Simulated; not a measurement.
Consider 1 ML Ni on Rh(111), fcc site, 2 substrate layers.

The cell holds 3 atoms: 2 Rh and 1 Ni. Its edges and angles: a = 2.630 Å, b = 2.630 Å, c = 18.257 Å, α = 90.0°, β = 90.0°, γ = 120.0°. pseudomorphic film on a typed substrate lattice, hard-sphere layer spacings, unrelaxed, 14 A of vacuum. Vacuum lies along c.

```xyz
3
Lattice="2.6303 0.0000 0.0000 -1.3151 2.2779 0.0000 0.0000 0.0000 18.2567" Properties=species:S:1:pos:R:3
Rh    0.0000    0.0000    7.0000
Rh    1.3151    0.7593    9.1914
Ni    0.0000    1.5186   11.2567
```

Computed with an electronic-structure code: PBEsol; plane-wave spin-polarised DFT, collinear, PAW, exchange couplings from one run's states; PAW set soft_1. Settings: cutoff 420 eV, 14×14×1 k-mesh, Fermi-Dirac occupations, smearing width 0.1 eV, search for lower states off, 22×22×1 mesh for the sums, bands up to c52, strain -0.02, strain kind isotropic, PAW set soft 1, starting moments 0 0 0.7 μB. The run is spin-polarised. Functional: PBEsol. Couplings at constrained moments. The program's own search for lower states was off in the run that this rests on.

Adiabatic magnons with no anisotropy gap and no damping.

Question: Predict the magnon branches.

Without anisotropy a common turn of all spins costs nothing, so the lowest branch starts at zero at Γ. It rises as q², as in a ferromagnet. The highest branch reaches 245 meV on this path, at K. No branch goes negative on this path.

The magnon branches at the labelled points (meV):

```
          point  branch 1
              Γ       0.0
0.55 of the way     126.8
              M     192.4
0.55 of the way     224.2
              K     245.1
0.45 of the way     156.6
              Γ       0.0
```

The magnon branches as a text plot (rows in meV):

```
  240.0 |                             *******
  229.8 |                           **       **
  219.6 |                         **
  209.4 |                        *             **
  199.1 |                      **
  188.9 |                  ****                  **
  178.7 |                **
  168.5 |              **
  158.3 |                                          **
  148.1 |            **
  137.9 |
  127.7 |          **
  117.4 |                                            **
  107.2 |
   97.0 |        **
   86.8 |                                              **
   76.6 |       *
   66.4 |
   56.2 |                                                ***
   46.0 |     **
   35.7 |
   25.5 |   **                                              **
   15.3 |
    5.1 |***                                                  ***
         Γ                   M           K                      Γ
```

[Logs and program files are shortened in this print: banners, set-up blocks, solver, clock and traceback lines can be left out without a mark of their own.]

Measured cost: 3.4 min on 4 threads of Arm Neoverse V2, shared host (SCF, exchange couplings and bands, PBEsol, spin-polarised, NiRh2, 3 atoms, k-mesh 14×14×1, cutoff 420 eV).

[Logs are printed without paths, hosts, clocks, repeated set-up lines and the standing remarks that a program may print on its own settings, such as how far it seeks lower states.]

[Hosts, paths, dates, database ids (printed as entryN), source tags and the programs' standing remarks are cut or masked in the printed files.]

[Where a cell is said to come from a database of computed structures, the database is the Materials Project.]
